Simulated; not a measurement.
**Doped leads and a thin layer: GaN/AlN**

Wanted: conductance against doping for GaN/AlN. The lead is GaN wurtzite(0001) and the layer set into it AlN wurtzite(0001), on a common net of side 3.13 Å (-2.8 % and +0.0 % against typed lattice constants near PBE's). Layer spacings come from each crystal relaxed along the normal on that net, and the joins take bond lengths estimated from both crystals. The first steps treat the bulk crystals alone. LDA has lattice constants of its own, so the true strain differs.

Method: LDA DFT, plane waves, PAW files, in the first sound run; inputs show where later runs differ.

## 1. The starting structure

Symmetry: P6_3mc, No. 186, hexagonal system. Conventional cell: a = 3.130 Å, b = 3.130 Å, c = 5.020 Å, α = 90.00°, β = 90.00°, γ = 120.00°. Al has 4 N at 1.90 to 1.92 Å nearest. Nearest to N lie 4 Al at 1.90 to 1.92 Å. Farther neighbours and most contacts between anions are not listed.

## 2. Relaxing along the normal, strain 0, crystal AlN wurtzite(0001)

The crystal is held to the common net and relaxed along the normal.

File input.yaml:

```yaml
crystal:
  lattice:
    - [3.13, 0.0, 0.0]
    - [-1.565, 2.7106595138, 0.0]
    - [0.0, 0.0, 5.02]
  atoms:
    - { symbol: Al, position: [0.3333333333, 0.6666666667, 0.0] }
    - { symbol: "N", position: [0.3333333333, 0.6666666667, 0.382] }
    - { symbol: Al, position: [0.6666666667, 0.3333333333, 0.5] }
    - { symbol: "N", position: [0.6666666667, 0.3333333333, 0.882] }
kpoints:
  mp_grid: { grid: [8, 8, 6] }
scf:
  occupations: { method: fixed }
  max_iter: 120
hamiltonian:
  xc: lda
output: {}
relax:
  f_tol: 0.01
  max_steps: 40
  cell: { fix: [a, b, angles] }
```

The run is started by

```
$ dft run input.yaml --threads 4 --pin off --max-ram 16384MiB --backend cpu --events-out ev --progress --plain --runs-dir out
```

Numbers of over 12 decimals in the logs are rounded to 6 here.

The log of the run:

```text
Engine: dft, aarch64-unknown-linux-gnu
Pseudopotentials: kind: paw
Pseudopotential: Al, paw, valence charge 3, recommended cutoff 420 eV (normal), Al.paw
Pseudopotential: N, paw, valence charge 5, recommended cutoff 420 eV (normal), N.paw
Functional definition: SPW92
  exchange = slater_x
  correlation = pw_c
Crystal: 4 atoms, lattice volume = 42.592 Å³
Basis set: ecut = 420 eV, 833 PW (Γ)
Bands: 12, of which v1, the nominal top of the filled ones, is band 8 counted from 1 (7 counted from 0)
Symmetry: 12 space group operations
Space group: P63mc (ITA 186), of the structure as read, at distance tolerance 3.5e-5 Å
k-points: 40 of 384 (time reversal used)
Non-local potential: Al, projectors of the file, l = 0: 2, l = 1: 2, l = 2: 1
Non-local potential: N, projectors of the file, l = 0: 2, l = 1: 2, l = 2: 1
PAW form: soft (Blöchl's): semilocal exchange-correlation on the pseudo side does not see the compensation charge
PAW frozen core: Al, regenerated for the run's functional, and the local potential with it (the file was generated under x = pbe(κ = 0.804, μ = 0.219515), c = pbe(β = 0.066725))
PAW frozen core: N, regenerated for the run's functional, and the local potential with it (the file was generated under x = pbe(κ = 0.804, μ = 0.219515), c = pbe(β = 0.066725))
PAW one-centre angular grid: Al, 110 points (default); XC on 64 Gauss nodes
PAW one-centre angular grid: N, 110 points (default); XC on 64 Gauss nodes
Initial density: superposition of atomic densities (neutral atoms: chi_scale 0, normalization atom), corrected by the library's trained network
Initial wavefunctions: pseudopotential atomic-orbital guess
Functional: x = slater, c = lda
SCF iter   1: F=—  HF=-1779.680979 eV  |F-HF|=—  |Δ(HF+E_count)|=         —  Δρ=9.23e-3  dr2=4.22e-2  ethr=1.77e-3  ⟨swp⟩=4.9  Hψ=2661  notcnv=0  defer=71
preconditioner: auto → none  [insulator: Δε(μ)=3.973 eV  Ē_g=12.752 eV  n_scr=2 (ndim 8)  ℏωp=22.8 eV  f_vac=0.000  ε∞_Penn≈4.2]
SCF iter   2: F=—  HF=-1779.670379 eV  |F-HF|=—  |Δ(HF+E_count)|=   1.06e-2  Δρ=5.14e-3  dr2=6.62e-3  ethr=2.64e-4  ⟨swp⟩=2.5  Hψ=1132  notcnv=0  defer=80
SCF iter   3: F=—  HF=-1779.668263 eV  |F-HF|=—  |Δ(HF+E_count)|=   2.12e-3  Δρ=1.47e-3  dr2=3.93e-4  ethr=4.14e-5  ⟨swp⟩=2.0  Hψ=803  notcnv=0  defer=80
SCF iter   4: F=—  HF=-1779.668078 eV  |F-HF|=—  |Δ(HF+E_count)|=   1.85e-4  Δρ=1.14e-4  dr2=2.20e-6  ethr=2.46e-6  ⟨swp⟩=2.7  Hψ=834  notcnv=0  defer=80
SCF iter   5: F=—  HF=-1779.668078 eV  |F-HF|=—  |Δ(HF+E_count)|=   3.50e-7  Δρ=7.08e-6  dr2=8.15e-9  ethr=1.37e-8  ⟨swp⟩=2.0  Hψ=800  notcnv=0  defer=2
SCF iter   6: F=-1779.668078 eV  HF=-1779.668078 eV  |F-HF|=4.50e-11  |Δ(HF+E_count)|=   1.86e-9  Δρ=7.55e-7  dr2=1.24e-10  ethr=5.10e-11  ⟨swp⟩=1.6  Hψ=1442  notcnv=0
SCF 1 converged in 6 iterations: F = -1779.668078 eV  dr2 = 1.24e-10
  greatest PAW one-centre occupation: 0.779 electrons in one spin orbital (limit 2), on the N atom at site 3 (counted from 0), in its partial waves of l = 0
relax step   1: F+E_penalty+E_count = -1779.66807810 eV  Δ(F+E_penalty+E_count) = +0.000e0 eV  max|allowed force component| = 3.837e-2 eV/Å  Δτ_max = 0.0000 Å  P = -8.136 GPa  Ω = 42.592 Å³  fix = [a, b, alpha, beta, gamma]  reactions: a -8.059, b -8.059 GPa  (6 SCF iters, dr2 threshold 1.00e-7 eV, accepted)
Crystal: 4 atoms, lattice volume = 42.006 Å³
Initial density: handed on by an earlier stage of this run
Initial wavefunctions: those handed on with the density
iter 1 solved again at ethr=3.43e-5 eV; its pass at ethr=3.10e-3 eV (dr2=5.49e-3 eV) is discarded
SCF iter   1: F=—  HF=-1779.692844 eV  |F-HF|=—  |Δ(HF+E_count)|=         —  Δρ=3.52e-3  dr2=5.62e-3  ethr=3.43e-5  ⟨swp⟩=1.1  Hψ=2838  notcnv=0  defer=33
automatic band count: iteration 1 solves 11 bands in place of 12: the levels show a gap, and the empty bands left out lie too high to hold charge; the band table lists the bands solved (type scf.n_extra_bands for more)
preconditioner: auto → none  [insulator: Δε(μ)=4.139 eV  Ē_g=12.359 eV  n_scr=8 (ndim 8)  ℏωp=22.9 eV  f_vac=0.000  ε∞_Penn≈4.4]
SCF iter   2: F=—  HF=-1779.691327 eV  |F-HF|=—  |Δ(HF+E_count)|=   1.52e-3  Δρ=1.71e-3  dr2=8.88e-4  ethr=3.43e-5  ⟨swp⟩=2.0  Hψ=805  notcnv=0  defer=40
SCF iter   3: F=—  HF=-1779.691052 eV  |F-HF|=—  |Δ(HF+E_count)|=   2.75e-4  Δρ=4.57e-4  dr2=6.36e-5  ethr=5.55e-6  ⟨swp⟩=2.0  Hψ=758  notcnv=0  defer=40
SCF iter   4: F=—  HF=-1779.691024 eV  |F-HF|=—  |Δ(HF+E_count)|=   2.85e-5  Δρ=5.44e-5  dr2=5.86e-7  ethr=3.97e-7  ⟨swp⟩=2.0  Hψ=760  notcnv=0  defer=1
SCF iter   5: F=-1779.691023 eV  HF=-1779.691023 eV  |F-HF|=7.62e-10  |Δ(HF+E_count)|=   8.35e-8  Δρ=2.89e-6  dr2=1.56e-9  ethr=2.50e-9  ⟨swp⟩=4.0  Hψ=1400  notcnv=0
SCF 2 converged in 5 iterations: F = -1779.691023 eV  dr2 = 1.56e-9
  greatest PAW one-centre occupation: 0.780 electrons in one spin orbital (limit 2), on the N atom at site 3 (counted from 0), in its partial waves of l = 0
relax step   2: F+E_penalty+E_count = -1779.69102342 eV  Δ(F+E_penalty+E_count) = -2.295e-2 eV  max|allowed force component| = 3.150e-2 eV/Å  Δτ_max = 0.0062 Å  P = -5.679 GPa  Ω = 42.006 Å³  energy of the carried Pulay correction = +2.401e-3 eV  fix = [a, b, alpha, beta, gamma]  reactions: a -6.809, b -6.809 GPa  (5 SCF iters, dr2 threshold 4.00e-7 eV, accepted)
Crystal: 4 atoms, lattice volume = 41.616 Å³
Basis set: ecut = 420 eV, 797 PW (Γ)
iter 1 solved again at ethr=1.53e-5 eV; its pass at ethr=3.10e-3 eV (dr2=2.45e-3 eV) is discarded
SCF iter   1: F=—  HF=-1779.697399 eV  |F-HF|=—  |Δ(HF+E_count)|=         —  Δρ=2.40e-3  dr2=2.55e-3  ethr=1.53e-5  ⟨swp⟩=1.2  Hψ=2762  notcnv=0  defer=39
automatic band count: iteration 1 solves 11 bands in place of 12: the levels show a gap, and the empty bands left out lie too high to hold charge; the band table lists the bands solved (type scf.n_extra_bands for more)
preconditioner: auto → none  [insulator: Δε(μ)=4.162 eV  Ē_g=12.423 eV  n_scr=8 (ndim 8)  ℏωp=23.0 eV  f_vac=0.000  ε∞_Penn≈4.4]
SCF iter   2: F=—  HF=-1779.696694 eV  |F-HF|=—  |Δ(HF+E_count)|=   7.05e-4  Δρ=1.15e-3  dr2=3.91e-4  ethr=1.53e-5  ⟨swp⟩=2.0  Hψ=809  notcnv=0  defer=40
SCF iter   3: F=—  HF=-1779.696573 eV  |F-HF|=—  |Δ(HF+E_count)|=   1.21e-4  Δρ=3.08e-4  dr2=2.85e-5  ethr=2.44e-6  ⟨swp⟩=2.0  Hψ=742  notcnv=0  defer=39
SCF iter   4: F=-1779.696560 eV  HF=-1779.696560 eV  |F-HF|=6.85e-8  |Δ(HF+E_count)|=   1.30e-5  Δρ=3.76e-5  dr2=2.79e-7  ethr=2.50e-9  ⟨swp⟩=3.0  Hψ=1889  notcnv=0
SCF 3 converged in 4 iterations: F = -1779.696560 eV  dr2 = 2.79e-7
  greatest PAW one-centre occupation: 0.781 electrons in one spin orbital (limit 2), on the N atom at site 3 (counted from 0), in its partial waves of l = 0
relax step   3: F+E_penalty+E_count = -1779.69655990 eV  Δ(F+E_penalty+E_count) = -5.536e-3 eV  max|allowed force component| = 1.140e-3 eV/Å  Δτ_max = 0.0035 Å  P = -3.965 GPa  Ω = 41.616 Å³  energy of the carried Pulay correction = +4.014e-3 eV  fix = [a, b, alpha, beta, gamma]  reactions: a -5.955, b -5.955 GPa  (4 SCF iters, dr2 threshold 4.00e-7 eV, accepted)
[...]
relax step   4: F+E_penalty+E_count = -1779.69334067 eV  Δ(F+E_penalty+E_count) = +3.219e-3 eV  max|allowed force component| = 1.261e-3 eV/Å  Δτ_max = 0.0000 Å  P = -4.101 GPa  Ω = 41.616 Å³  fix = [a, b, alpha, beta, gamma]  reactions: a -6.037, b -6.037 GPa  stress off target by 2.30e-1 GPa on what of the cell is left free  SCF on the basis re-selected at this cell (its energy is not comparable with the rows above)  (5 SCF iters)
[...]
relax step   5: F+E_penalty+E_count = -1779.69347935 eV  Δ(F+E_penalty+E_count) = -1.387e-4 eV  max|allowed force component| = 2.285e-3 eV/Å  Δτ_max = 0.0003 Å  P = -3.974 GPa  Ω = 41.587 Å³  energy of the carried Pulay correction = +1.168e-4 eV  fix = [a, b, alpha, beta, gamma]  reactions: a -5.967, b -5.967 GPa  (4 SCF iters, dr2 threshold 1.32e-7 eV, accepted)
iter 1 solved again at ethr=3.96e-9 eV; its pass at ethr=3.10e-3 eV (dr2=6.33e-7 eV) is discarded
SCF iter   1: F=—  HF=-1779.693358 eV  |F-HF|=—  |Δ(HF+E_count)|=         —  Δρ=7.15e-6  dr2=4.14e-9  ethr=3.96e-9  ⟨swp⟩=3.1  Hψ=4132  notcnv=0  defer=80
preconditioner: auto → none  [insulator: Δε(μ)=4.136 eV  Ē_g=12.999 eV  n_scr=8 (ndim 8)  ℏωp=23.0 eV  f_vac=0.000  ε∞_Penn≈4.1]
SCF iter   2: F=—  HF=-1779.693358 eV  |F-HF|=—  |Δ(HF+E_count)|=  7.09e-10  Δρ=3.32e-6  dr2=1.05e-9  ethr=2.59e-11  ⟨swp⟩=2.5  Hψ=813  notcnv=0  defer=80
SCF iter   3: F=—  HF=-1779.693358 eV  |F-HF|=—  |Δ(HF+E_count)|=  4.68e-10  Δρ=1.32e-6  dr2=4.90e-10  ethr=6.53e-12  ⟨swp⟩=2.1  Hψ=723  notcnv=0  defer=80
SCF iter   4: F=-1779.693358 eV  HF=-1779.693358 eV  |F-HF|=1.14e-12  |Δ(HF+E_count)|=  1.28e-10  Δρ=1.15e-7  dr2=1.31e-12  ethr=1.00e-12  ⟨swp⟩=3.0  Hψ=1791  notcnv=0
SCF 6 converged in 4 iterations: F = -1779.693358 eV  dr2 = 1.31e-12
relax step   6: F+E_penalty+E_count = -1779.69335761 eV  Δ(F+E_penalty+E_count) = +1.217e-4 eV  max|allowed force component| = 2.266e-3 eV/Å  Δτ_max = 0.0000 Å  P = -3.976 GPa  Ω = 41.587 Å³  fix = [a, b, alpha, beta, gamma]  reactions: a -5.968, b -5.968 GPa  stress off target by 7.49e-3 GPa on what of the cell is left free  SCF on the basis re-selected at this cell (its energy is not comparable with the rows above)  (4 SCF iters)
basis re-selected at this cell: Δ(F+E_penalty+E_count) = +1.217e-4 eV, ΔP = -0.002 GPa vs the last step (what re-selecting the basis moved, of the pressure what is left beyond the Pulay correction that the steps carried, after the strain that the cell walked since its last selection, with what the two solves' SCF thresholds leave and, on support functions, any second-order correction that the steps lacked; it is no m [...]
SCF converged after 4 iterations
Free energy (F): -1779.693358 eV
Harris-Foulkes:  -1779.693358 eV  (|F-HF|=1.14e-12)
Internal energy: -1779.693358 eV  (E = F + TS)
E sigma→0 (E₀):  -1779.693358 eV
Fermi energy:    7.041457 eV
--- Per-component energies (eV) ---
  E_band       = 27.040746
  E_kinetic    = 317.894623
  E_local      = -448.681844  (includes V_loc(G=0)·N_el)
  E_nonlocal   = 114.840488
  E_hartree    = 153.705089
  E_xc         = -201.187032
  E_vxc        = -215.178107  (∫ρ·V_xc dr)
  E_paw        = -1123.912247  (= ΣΔE_a)
  E_vpaw       = -49.244777  (= ΣTr[D̂ρ^β])
  E_aug_tail   = 0.000182  (compensation charges beyond the density's cutoff)
  E_ewald      = -592.624137
  E_core_change = 0.271521  (= ΣΔE_core)
  E_smearing   = -0.000000  (= −TS)
  E_closure    = -0.000000  (closes the sum)
  Σ components = -1779.693358   (vs F -1779.693358, Δ=0.00e0)
--- Forces (eV/Å), atoms counted from 1 ---
  atom   1  Al    -0.00000000    -0.00000000    -0.00226429
  atom   2  N      0.00000000    -0.00000000     0.00226699
  atom   3  Al    -0.00000000     0.00000000    -0.00226429
  atom   4  N     -0.00000000     0.00000000     0.00226699
  max |Σ_I F_I| component: 5.40e-6 eV/Å
--- Stress (GPa, compression-positive) ---
       -5.967770       0.000000      -0.000000
       -0.000000      -5.967770      -0.000000
       -0.000000      -0.000000       0.007489
  P = ⅓ Tr σ = -3.9760 GPa (-39.760 kbar)
--- Relaxed structure (4 steps of the walk, 4 accepted, 2 SCFs on fresh bases) ---
  F+E_penalty+E_count = -1779.69335761 eV   max|allowed force component| = 2.266e-3 eV/Å   (the final SCF, on the basis selected at the relaxed cell)
  cell:  # Å, volume = 41.5874 Å³
    - [3.130000, 0, 0]
    - [-1.565000, 2.710660, 0]
    - [0, 0, 4.901651]
  atoms:
    - { symbol: Al, position: [0.333333, 0.666667, -0.00200456] }
    - { symbol: N, position: [0.333333, 0.666667, 0.384005] }
    - { symbol: Al, position: [0.666667, 0.333333, 0.497995] }
    - { symbol: N, position: [0.666667, 0.333333, 0.884005] }
```

It took 2.4 s on 4 threads of Arm Neoverse V2, shared host; peak memory 0.31 GiB.

The steps of the relaxation:

```
step  energy less that of the first step (eV)  largest force component (eV/Å)  pressure (GPa)  volume (Å³)
   1                                   0.0000                          0.0384           -8.14        42.59
   2                                  -0.0229                          0.0315           -5.68        42.01
   3                                  -0.0285                          0.0011           -3.96        41.62
  4*                                  -0.0253                          0.0013           -4.10        41.62
   5                                  -0.0254                          0.0023           -3.97        41.59
  6*                                  -0.0253                          0.0023           -3.98        41.59
```

Relaxation steps marked * repeat the geometry before them on a plane-wave basis chosen anew for their cell, so energy and pressure can jump there.

Forces are held to the 12 operations that the run works with; a distortion that breaks them can't arise in this run.

```
conventional cell, symmetrised  before  after  change
                         a (Å)   3.130  3.130  -0.0 %
                         b (Å)   3.130  3.130  -0.0 %
                         c (Å)   5.020  4.902  -2.4 %
              volume (Å³/atom)   10.65  10.40  -2.4 %
```

The relaxed structure:

```cif
data_structure
_symmetry_space_group_name_H-M 'P 1'
_symmetry_Int_Tables_number 1
_cell_length_a 3.1300
_cell_length_b 3.1300
_cell_length_c 4.9017
_cell_angle_alpha 90.000
_cell_angle_beta 90.000
_cell_angle_gamma 120.000
_cell_volume 41.59
loop_
_atom_site_label
_atom_site_type_symbol
_atom_site_fract_x
_atom_site_fract_y
_atom_site_fract_z
_atom_site_occupancy
Al1 Al 0.33333 0.66667 0.99800 1
N2 N 0.33333 0.66667 0.38400 1
Al3 Al 0.66667 0.33333 0.49800 1
N4 N 0.66667 0.33333 0.88400 1
```

Numbers from this step:

```yaml
free_energy: -1779.6934 eV
fermi_energy: 7.041 eV
pressure: -3.976 GPa
```

The relaxation ends with a largest force component of 0.0023 eV/Å.

## 3. The bulk crystal and its band edges, strain 0, crystal AlN wurtzite(0001)

The band edges of this cell are searched, off the mesh as well.

File input.yaml:

```yaml
crystal:
  lattice:
    - [3.13, 0.0, 0.0]
    - [-1.565, 2.7106595138, 0.0]
    - [0.0, 0.0, 4.9016513805]
  atoms:
    - { symbol: Al, position: [0.3333333333, 0.6666666667, -0.0020045608] }
    - { symbol: "N", position: [0.3333333333, 0.6666666667, 0.3840045608] }
    - { symbol: Al, position: [0.6666666667, 0.3333333333, 0.4979954392] }
    - { symbol: "N", position: [0.6666666667, 0.3333333333, 0.8840045608] }
kpoints:
  mp_grid: { grid: [12, 12, 6] }
  band_path: { path: [VBM, CBM], npoints: 24 }
scf:
  occupations: { method: fixed }
  max_iter: 120
hamiltonian:
  xc: lda
output:
  eigenvalues: true
checkpoint:
  write: AlN.run
  compress: false
  write_wavefunctions: false
```

The log of the run:

```text
[...]
Crystal: 4 atoms, lattice volume = 41.587 Å³
Basis set: ecut = 420 eV, 797 PW (Γ)
Bands: 12, of which v1, the nominal top of the filled ones, is band 8 counted from 1 (7 counted from 0)
Symmetry: 12 space group operations
[...]
k-points: 76 of 864 (time reversal used)
[...]
SCF iter   1: F=—  HF=-1779.706106 eV  |F-HF|=—  |Δ(HF+E_count)|=         —  Δρ=9.26e-3  dr2=4.10e-2  ethr=1.77e-3  ⟨swp⟩=4.9  Hψ=5076  notcnv=0  defer=140
[...]
SCF iter   6: F=-1779.693424 eV  HF=-1779.693424 eV  |F-HF|=4.55e-12  |Δ(HF+E_count)|=   1.57e-9  Δρ=5.11e-7  dr2=4.65e-11  ethr=4.13e-11  ⟨swp⟩=3.0  Hψ=4650  notcnv=0
SCF 1 converged in 6 iterations: F = -1779.693424 eV  dr2 = 4.65e-11
[...]
NSCF: frozen V_eff on 28 k-points
[...]
SCF converged after 6 iterations
Free energy (F): -1779.693424 eV
[...]
Internal energy: -1779.693424 eV  (E = F + TS)
E sigma→0 (E₀):  -1779.693424 eV
Fermi energy:    7.041411 eV
[...]
--- Band table (eV; the first three rows and the last of 76) ---
  k-point 0: bands = [... 4 lower, 5.9207, 6.6396, 6.6396, 7.0414, 11.1772, 13.2936, 17.5712, 17.6833]
  k-point 1: bands = [... 4 lower, 5.9657, 6.4410, 6.5883, 6.5883, 11.6536, 13.3821, 17.3790, 17.6479]
  k-point 2: bands = [... 4 lower, 6.0920, 6.0920, 6.4513, 6.4513, 12.5625, 13.5138, 17.0586, 17.6980]
  k-point 75: bands = [... 4 lower, 2.9940, 2.9940, 6.2079, 6.2079, 14.3195, 14.3195, 14.7248, 14.7248]
```

Elapsed: 1.7 s, on 4 threads; peak memory 0.33 GiB.

This step gave:

```
gap on the k-mesh   : 4.136 eV
gap on path         : 4.136 eV, by band count; negative where bands overlap
edge places on path : 0, 0 1/A along the path
```

Levels at VBM (eV): -6.11, -1.12, -1.12, -0.40, -0.40, 0.00, 4.14, 6.25.

The searched edges give 4.14 eV, as on the mesh.

(Part 1 of 4 ends here.)

[Logs are printed without paths, hosts, clocks, repeated set-up lines and the standing remarks that a program may print on its own settings, such as how far it seeks lower states.]

[Hosts, paths, dates, database ids (printed as entryN), source tags and the programs' standing remarks are cut or masked in the printed files.]
